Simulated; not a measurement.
# Phonon-limited resistivity of NbAlSi in the AlB2 type

Question: is the lattice of NbAlSi in the AlB2 type stable, and if so, what are its coupling constant and resistivity?

Calculated with an electronic-structure code; DFT PBE, scalar-relativistic, plane waves, PAW; PAW set soft_1.

Most raw output is cut from this account.

The structure was built from a prototype and need not be the compound's stable phase.

### 1. The starting structure

It takes space group P-6m2 (No. 187, hexagonal). Conventional cell: a = 3.915 Å, b = 3.915 Å, c = 4.111 Å, α = 90.00°, β = 90.00°, γ = 120.00°. Nb has 6 Al at 3.06 Å and 6 Si at 3.06 Å nearest. Al has 3 Si at 2.26 Å and 6 Nb at 3.06 Å nearest. Si has 3 Al at 2.26 Å and 6 Nb at 3.06 Å nearest. Farther neighbours are not listed.

### 2. Relaxing cell and atoms

The structure is brought to rest under this functional.

The input, input.yaml:

```yaml
crystal:
  lattice:
    - [3.91526, 0.0, 0.0]
    - [-1.95763, 3.39072, 0.0]
    - [0.0, 0.0, 4.11102]
  atoms:
    - { symbol: Nb, position: [0.0, 0.0, 0.0] }
    - { symbol: Al, position: [0.33333333, 0.66666667, 0.5] }
    - { symbol: Si, position: [0.66666667, 0.33333333, 0.5] }
kpoints:
  mp_grid: { grid: [9, 9, 8] }
hamiltonian:
  xc: pbe
  pseudopotentials: { kind: paw, paw: { folder: soft_1 } }
scf:
  occupations: { method: gaussian, width: 0.1 }
output:
  forces: true
  stress: true
  eigenvalues: true
relax:
  adjacent_minimum: "off"
  f_tol: 0.005
  max_steps: 80
  cell: { stress_tol: 0.05 }
```

Run with:

```console
> dft run input.yaml --threads 4 --pin off --max-ram 12288MiB --backend cpu --events-out ev --progress --plain --runs-dir out
```

The job ended after 17 s (4 threads of Arm Neoverse V2, shared host; peak memory 0.4 GiB).

Relaxation path:

| step | energy less that of the first step (eV) | largest force component (eV/Å) | pressure (GPa) | volume (Å³) |
| --- | --- | --- | --- | --- |
| 1 | 0.0000 | 0.0000 | -4.86 | 54.58 |
| 2 | -0.4095 | 0.0000 | -4.13 | 52.68 |
| 3 | -0.7479 | 0.0000 | -2.87 | 50.81 |
| 4 | -0.9899 | 0.0000 | -0.74 | 48.84 |
| 5 | -1.1274 | 0.0000 | 1.09 | 47.28 |
| 6 | -1.2793 | 0.0000 | 0.98 | 46.59 |
| 7 | -1.5565 | 0.0000 | 2.36 | 45.69 |
| 8 | -1.7431 | 0.0000 | 5.65 | 44.85 |
| 9 | -1.7096 | 0.0000 | -7.06 | 49.23 |
| 10 | -1.7738 | 0.0000 | -0.45 | 46.70 |
| 11 | -1.7741 | 0.0000 | 0.00 | 46.55 |
| 12* | -1.7782 | 0.0000 | 0.13 | 46.55 |
| 13 | -1.7782 | 0.0000 | 0.01 | 46.60 |
| 14* | -1.7782 | 0.0000 | 0.01 | 46.60 |

Relaxation steps marked * repeat the geometry before them on a plane-wave basis chosen anew for their cell, so energy and pressure can jump there. Relaxation step 9 was tried and not accepted.

The run keeps the 12 symmetry operations that it works with, so distortions that break them were not tested.

| cell as run | before | after | change |
| --- | --- | --- | --- |
| a (Å) | 3.915 | 4.449 | +13.6 % |
| b (Å) | 3.915 | 4.449 | +13.6 % |
| c (Å) | 4.111 | 2.719 | -33.9 % |
| volume (Å³/atom) | 18.19 | 15.53 | -14.6 % |

The relaxed structure:

```
Nb Al Si
1.0
     4.44876    0.00000    0.00000
    -2.22438    3.85274    0.00000
     0.00000    0.00000    2.71852
Nb Al Si
1 1 1
Direct
  0.00000 0.00000 0.00000
  0.33333 0.66667 0.50000
  0.66667 0.33333 0.50000
```

Numbers from this step:

```
pressure          : 0.006649 GPa
volume per atom   : 15.53 Å³/atom
metallic on mesh  : yes
gap on the k-mesh : 0 eV
```

The largest force is now zero by symmetry and the largest stress component 0.013 GPa.

### 3. Relaxation

The relaxation is repeated from the new cell as a check.

input.yaml, the sections that differ from step 2:

```yaml
crystal:
  lattice:
    - [4.4487557419, 0.0, 0.0]
    - [-2.224377871, 3.8527354878, 0.0]
    - [0.0, 0.0, 2.7185161142]
  atoms:
    - { symbol: Nb, position: [0.0, 0.0, 0.0] }
    - { symbol: Al, position: [0.3333333333, 0.6666666667, 0.5] }
    - { symbol: Si, position: [0.6666666667, 0.3333333333, 0.5] }
kpoints:
  mp_grid: { grid: [9, 9, 10] }
# hamiltonian, scf, output, relax: as in step 2
```

Run time: 6.5 s. Hardware: 4 threads; peak memory 0.4 GiB; 24 s of CPU time.

Step by step:

| step | energy less that of the first step (eV) | largest force component (eV/Å) | pressure (GPa) | volume (Å³) |
| --- | --- | --- | --- | --- |
| 1 | 0.0000 | 0.0000 | 0.02 | 46.60 |
| 2 | -0.0013 | 0.0000 | 0.26 | 46.57 |
| 3 | -0.0013 | 0.0000 | -0.14 | 46.69 |
| 4 | -0.0014 | 0.0000 | 0.00 | 46.64 |
| 5 | -0.0014 | 0.0000 | 0.00 | 46.64 |

The log counts 1 steps on a newly chosen plane-wave basis, not all of them marked here; energy and pressure can jump at such steps.

| conventional cell, symmetrised | before | after | change |
| --- | --- | --- | --- |
| a (Å) | 4.449 | 4.462 | +0.3 % |
| b (Å) | 4.449 | 4.462 | +0.3 % |
| c (Å) | 2.719 | 2.706 | -0.5 % |
| volume (Å³/atom) | 15.53 | 15.55 | +0.1 % |

The relaxed structure:

```
Nb Al Si
1.0
     4.46169    0.00000    0.00000
    -2.23085    3.86394    0.00000
     0.00000    0.00000    2.70559
Nb Al Si
1 1 1
Cartesian
  0.0000 0.0000 0.0000
  0.0000 2.5760 1.3528
  2.2308 1.2880 1.3528
```

This step gave:

* pressure: 0.001404 GPa
* volume per atom: 15.55 Å³/atom

The largest force is now zero by symmetry and the largest stress component 0.0042 GPa.

### 4. Tight relaxation

No force is left; the cell is relaxed once more with another smearing and tight thresholds.

input.yaml, the sections that differ from step 3:

```yaml
crystal:
  lattice:
    - [4.4616916164, 0.0, 0.0]
    - [-2.2308458082, 3.8639382836, 0.0]
    - [0.0, 0.0, 2.7055895081]
  atoms:
    - { symbol: Nb, position: [0.0, 0.0, 0.0] }
    - { symbol: Al, position: [0.3333333333, 0.6666666667, 0.5] }
    - { symbol: Si, position: [0.6666666667, 0.3333333333, 0.5] }
kpoints:
  mp_grid: { grid: [9, 9, 12] }
scf:
  occupations: { method: methfessel_paxton, width: 0.2 }
relax:
  adjacent_minimum: "off"
  f_tol: 0.001
  max_steps: 60
  cell: { stress_tol: 0.01 }
# hamiltonian, output: as in step 3
```

The job ended after 6.7 s (4 threads; peak memory 0.4 GiB).

The steps of the relaxation:

| step | energy less that of the first step (eV) | largest force component (eV/Å) | pressure (GPa) | volume (Å³) |
| --- | --- | --- | --- | --- |
| 1 | 0.0000 | 0.0000 | -0.03 | 46.64 |
| 2 | -0.0001 | 0.0000 | 0.09 | 46.62 |
| 3 | -0.0001 | 0.0000 | -0.07 | 46.67 |
| 4 | -0.0001 | 0.0000 | 0.00 | 46.65 |
| 5 | -0.0001 | 0.0000 | 0.00 | 46.65 |

The log counts 1 steps on a newly chosen plane-wave basis, not all of them marked here; energy and pressure can jump at such steps.

| conventional cell, symmetrised | before | after | change |
| --- | --- | --- | --- |
| a (Å) | 4.462 | 4.466 | +0.1 % |
| b (Å) | 4.462 | 4.466 | +0.1 % |
| c (Å) | 2.706 | 2.701 | -0.2 % |
| volume (Å³/atom) | 15.55 | 15.55 | +0.0 % |

Final coordinates:

```
Nb Al Si
1.0
     4.46584    0.00000    0.00000
    -2.23292    3.86753    0.00000
     0.00000    0.00000    2.70104
Nb Al Si
1 1 1
Direct
  0.00000 0.00000 0.00000
  0.33333 0.66667 0.50000
  0.66667 0.33333 0.50000
```

Numbers from this step:

```
pressure : -1.24e-4 GPa
```

The largest force is now zero by symmetry and the largest stress component 5.9e-4 GPa, small enough for phonons.

### 5. Lattice stability: q 2×2×2, k 4×4×6

Before any scattering is computed, the phonons show whether the structure is a minimum.

The input, input.yaml:

```yaml
crystal:
  lattice:
    - [4.4658379947, 0.0, 0.0]
    - [-2.2329189973, 3.8675291526, 0.0]
    - [0.0, 0.0, 2.7010398581]
  atoms:
    - { symbol: Nb, position: [0.0, 0.0, 0.0] }
    - { symbol: Al, position: [0.3333333333, 0.6666666667, 0.5] }
    - { symbol: Si, position: [0.6666666667, 0.3333333333, 0.5] }
kpoints:
  mp_grid: { grid: [4, 4, 6] }
hamiltonian:
  xc: pbe
  pseudopotentials: { kind: paw, paw: { folder: soft_1 } }
scf:
  occupations: { method: methfessel_paxton, width: 0.2 }
output:
  eigenvalues: true
phonons:
  method: dfpt
  qmesh: [2, 2, 2]
  temperatures: { t_max: 1000, t_step: 50 }
  qpath:
    path:
      - [[0.0, 0.0, 0.0], [0.5, 0.0, 0.0], [0.33333333, 0.33333333, 0.0], [0.0, 0.0, 0.0], [0.0, 0.0, 0.5], [0.5, 0.0, 0.5], [0.33333333, 0.33333333, 0.5], [0.0, 0.0, 0.5]]
      - [[0.5, 0.0, 0.5], [0.5, 0.0, 0.0]]
      - [[0.33333333, 0.33333333, 0.5], [0.33333333, 0.33333333, 0.0]]
    npoints: 10
```

The job ended after 13 s (4 threads; peak memory 0.43 GiB).

Numbers from this step:

```
share of imaginary modes in the plain interpolation between solved wavevectors : 0.0284
highest frequency, solved or plainly interpolated                              : 376.8 cm⁻¹
```

Solved on the 2×2×2 mesh alone; all other wavevectors are interpolated. Phonon branches along the path, in cm⁻¹:

| point | branch 1 | branch 2 | branch 3 | branch 4 | branch 5 | branch 6 | branch 7 | branch 8 | branch 9 |
| --- | --- | --- | --- | --- | --- | --- | --- | --- | --- |
| Γ | 0 | 0 | 0 | 100 | 124 | 124 | 169 | 321 | 321 |
| halfway | -44 | 26 | 91 | 91 | 148 | 163 | 188 | 330 | 344 |
| M | -76 | 32 | 86 | 112 | 160 | 167 | 253 | 333 | 367 |
| halfway | -79 | 54 | 86 | 103 | 159 | 172 | 265 | 325 | 372 |
| K | -83 | 78 | 87 | 88 | 158 | 176 | 285 | 312 | 377 |
| halfway | -53 | 36 | 90 | 92 | 156 | 162 | 204 | 330 | 350 |
| Γ | 0 | 0 | 0 | 100 | 124 | 124 | 169 | 321 | 321 |
| halfway | 54 | 54 | 135 | 135 | 154 | 175 | 270 | 336 | 336 |
| A | 76 | 76 | 142 | 142 | 194 | 239 | 349 | 352 | 352 |
| halfway | 80 | 92 | 153 | 189 | 196 | 248 | 337 | 339 | 350 |
| L | 58 | 83 | 164 | 201 | 250 | 257 | 317 | 326 | 348 |
| halfway | 6 | 107 | 171 | 199 | 253 | 259 | 307 | 324 | 352 |
| H | -44 | 120 | 177 | 197 | 256 | 267 | 294 | 322 | 356 |
| halfway | 71 | 99 | 158 | 189 | 207 | 250 | 334 | 334 | 351 |
| A | 76 | 76 | 142 | 142 | 194 | 239 | 349 | 352 | 352 |
| jump to L | 58 | 83 | 164 | 201 | 250 | 257 | 317 | 326 | 348 |
| halfway | 49 | 62 | 164 | 165 | 172 | 253 | 262 | 325 | 358 |
| M | -76 | 32 | 86 | 112 | 160 | 167 | 253 | 333 | 367 |
| jump to H | -44 | 120 | 177 | 197 | 256 | 267 | 294 | 322 | 356 |
| halfway | -42 | 96 | 164 | 168 | 181 | 256 | 277 | 304 | 366 |
| K | -83 | 78 | 87 | 88 | 158 | 176 | 285 | 312 | 377 |

Lowest modes at the softest wavevector of the mesh. Modes at q = (0.500, 0.500, 0.000), with each element's share of the kinetic energy (negative means imaginary):

| mode | frequency (cm⁻¹) | Nb % | Al % | Si % |
| --- | --- | --- | --- | --- |
| 1 | -76.3 | 98 | 2 | 0 |
| 2 | 32.5 | 94 | 5 | 0 |
| 3 | 85.8 | 0 | 2 | 98 |
| 4 | 112.2 | 99 | 0 | 1 |
| 5 | 160.1 | 2 | 97 | 2 |
| 6 | 166.6 | 3 | 38 | 60 |

Displacements in mode 1 (-76.3 cm⁻¹), the largest set to 1, in the home cell:
```
Nb1 0.00 0.00 1.00
Al2 0.00 0.00 0.24
Si3 0.00 0.00 0.02
```

Displacements in mode 2 (32.5 cm⁻¹), the largest set to 1, in the home cell:
```
Nb1  0.58  1.00  0.00
Al2  0.26  0.45  0.00
Si3 -0.02 -0.04  0.00
```

Among the solved wavevectors the lowest mode, translations apart, is -76.3 cm⁻¹, imaginary.

### 6. Lattice stability: q 3×3×3, k 6×6×9

An imaginary mode on so few k-points may come from the sampling, so the phonons are repeated with another q and k mesh.

input.yaml, as its differences from that of step 5:

```diff
@@ -10,3 +10,3 @@
 kpoints:
-  mp_grid: { grid: [4, 4, 6] }
+  mp_grid: { grid: [6, 6, 9] }
 hamiltonian:
@@ -20,3 +20,3 @@
   method: dfpt
-  qmesh: [2, 2, 2]
+  qmesh: [3, 3, 3]
   temperatures: { t_max: 1000, t_step: 50 }
```

Wall time 58 s (4 threads); peak memory 0.63 GiB.

Numbers from this step:

| Property | Result |
| --- | --- |
| zero point energy | 0.1181 eV/cell |
| share of imaginary modes in the plain interpolation between solved wavevectors | 0 |
| highest frequency, solved or plainly interpolated | 380.7 cm⁻¹ |
| Debye temperature (second moment) | 431 K |

Solved on the 3×3×3 mesh alone; all other wavevectors are interpolated. Phonon branches along the path, in cm⁻¹:

| point | branch 1 | branch 2 | branch 3 | branch 4 | branch 5 | branch 6 | branch 7 | branch 8 | branch 9 |
| --- | --- | --- | --- | --- | --- | --- | --- | --- | --- |
| Γ | 0 | 0 | 0 | 89 | 164 | 164 | 171 | 351 | 351 |
| halfway | 10 | 75 | 76 | 108 | 163 | 169 | 214 | 340 | 362 |
| M | 61 | 77 | 100 | 140 | 158 | 174 | 250 | 337 | 373 |
| halfway | 81 | 86 | 110 | 138 | 152 | 156 | 272 | 329 | 377 |
| K | 86 | 106 | 129 | 130 | 134 | 153 | 291 | 320 | 381 |
| halfway | 29 | 78 | 88 | 112 | 161 | 164 | 232 | 336 | 366 |
| Γ | 0 | 0 | 0 | 89 | 164 | 164 | 171 | 351 | 351 |
| halfway | 92 | 92 | 143 | 166 | 166 | 188 | 262 | 351 | 351 |
| A | 107 | 107 | 183 | 183 | 206 | 236 | 337 | 352 | 352 |
| halfway | 116 | 125 | 179 | 212 | 212 | 257 | 339 | 344 | 352 |
| L | 123 | 128 | 175 | 223 | 247 | 256 | 330 | 340 | 349 |
| halfway | 114 | 134 | 177 | 224 | 241 | 260 | 313 | 339 | 356 |
| H | 109 | 136 | 178 | 225 | 234 | 271 | 295 | 339 | 360 |
| halfway | 115 | 130 | 179 | 214 | 218 | 258 | 338 | 339 | 355 |
| A | 107 | 107 | 183 | 183 | 206 | 236 | 337 | 352 | 352 |
| jump to L | 123 | 128 | 175 | 223 | 247 | 256 | 330 | 340 | 349 |
| halfway | 108 | 112 | 173 | 175 | 183 | 248 | 273 | 333 | 362 |
| M | 61 | 77 | 100 | 140 | 158 | 174 | 250 | 337 | 373 |
| jump to H | 109 | 136 | 178 | 225 | 234 | 271 | 295 | 339 | 360 |
| halfway | 101 | 120 | 155 | 182 | 183 | 263 | 287 | 309 | 370 |
| K | 86 | 106 | 129 | 130 | 134 | 153 | 291 | 320 | 381 |

Lowest modes at the softest wavevector of the mesh. The modes at q = (0.333, -0.333, 0.000) (shares of kinetic energy by element, %):

| mode | frequency (cm⁻¹) | Nb % | Al % | Si % |
| --- | --- | --- | --- | --- |
| 1 | 24.1 | 83 | 4 | 14 |
| 2 | 80.3 | 12 | 2 | 85 |
| 3 | 89.7 | 81 | 13 | 6 |
| 4 | 125.3 | 98 | 2 | 0 |
| 5 | 159.8 | 5 | 94 | 1 |
| 6 | 171.5 | 17 | 29 | 54 |

Displacements in mode 1 (24.1 cm⁻¹), the largest set to 1, in the home cell (x, y, z of the real part, then of the imaginary part):
```
Nb1  0.00  0.00  0.99  0.00  0.00 -0.14
Al2  0.00  0.00  0.30  0.00  0.00 -0.26
Si3  0.00  0.00 -0.33  0.00  0.00 -0.66
```

Displacements in mode 4 (125.3 cm⁻¹), the largest set to 1, in the home cell (x, y, z of the real part, then of the imaginary part):
```
Nb1  1.00 -0.58  0.00  0.01 -0.01  0.00
Al2  0.06 -0.03  0.00 -0.27  0.16  0.00
Si3  0.05 -0.03  0.00  0.03 -0.02  0.00
```

Among the solved wavevectors the lowest mode, translations apart, is 24.1 cm⁻¹, so these are real on this k mesh. This mesh lacks the wavevector at which the coarser one was unstable.

### 7. Resistivity: q 3×3×3, k 6×6×9, scattering 8×8×12

Phonons, couplings and the Boltzmann equation in one run.

input.yaml, as its differences from that of step 6:

```diff
@@ -28 +28,5 @@
     npoints: 10
+  electrical_resistivity:
+    mesh: [8, 8, 12]
+    temperatures: [20.0, 50.0, 77.0, 100.0, 150.0, 200.0, 300.0, 400.0, 600.0, 800.0]
+  superconductivity: { mesh: [8, 8, 12] }
```

Elapsed: 9.5 min, on 4 threads; peak memory 5.5 GiB.

This step gave:

| Quantity | Value |
| --- | --- |
| resistivity at 300 K | 29.33 μΩ cm, mean of the axes |
| coupling constant λ | 1.252 |
| density of states at the Fermi level | 0.8748 states/eV a spin and cell |
| log mean phonon energy ħω_log | 10.35 meV |
| transport coupling constant λ_tr | 1.13, 1.13, 1.405 (xx, yy, zz) |
| Drude plasma energy | 6.593, 6.593, 6.789 eV (xx, yy, zz) |
| resistivity times mean free path | 8.742, 8.742, 7.451 × 10⁻¹⁶ Ω m² (xx, yy, zz) |
| second-moment phonon energy ħω₂ | 16.92 meV |

Phonon-limited, linearised Boltzmann equation on a 8x8x12 mesh. Resistivity against temperature; values in μΩ cm:

| temperature (K) | along x | along z |
| --- | --- | --- |
| 20 | 0.0451 | 0.0449 |
| 50 | 1.73 | 1.80 |
| 77 | 4.60 | 4.68 |
| 100 | 7.26 | 7.33 |
| 150 | 13.0 | 13.0 |
| 200 | 18.6 | 18.6 |
| 300 | 29.4 | 29.1 |
| 400 | 40.0 | 39.3 |
| 600 | 60.6 | 58.9 |
| 800 | 80.7 | 77.9 |

The self-energy step met imaginary modes, so this run fell back to plain Fourier phonons and is not comparable with runs that kept it. Some states were left unconverged by the eigensolver. By its own test the run is not converged in the mesh. λ = 1.25 and 29.3 μΩ cm at 300 K. The run's own test puts 35 % between its two finest meshes on the component of the resistivity at 300 K that moves most, so it is not converged. By the run's own test λ moves by 96 % between its two finest scattering meshes. A coarser mesh gave an imaginary mode at a wavevector that this mesh lacks.

[end of part 1 of 2]

[Logs are printed without paths, hosts, clocks, repeated set-up lines and the standing remarks that a program may print on its own settings, such as how far it seeks lower states.]

[Hosts, paths, dates, database ids (printed as entryN), source tags and the programs' standing remarks are cut or masked in the printed files.]
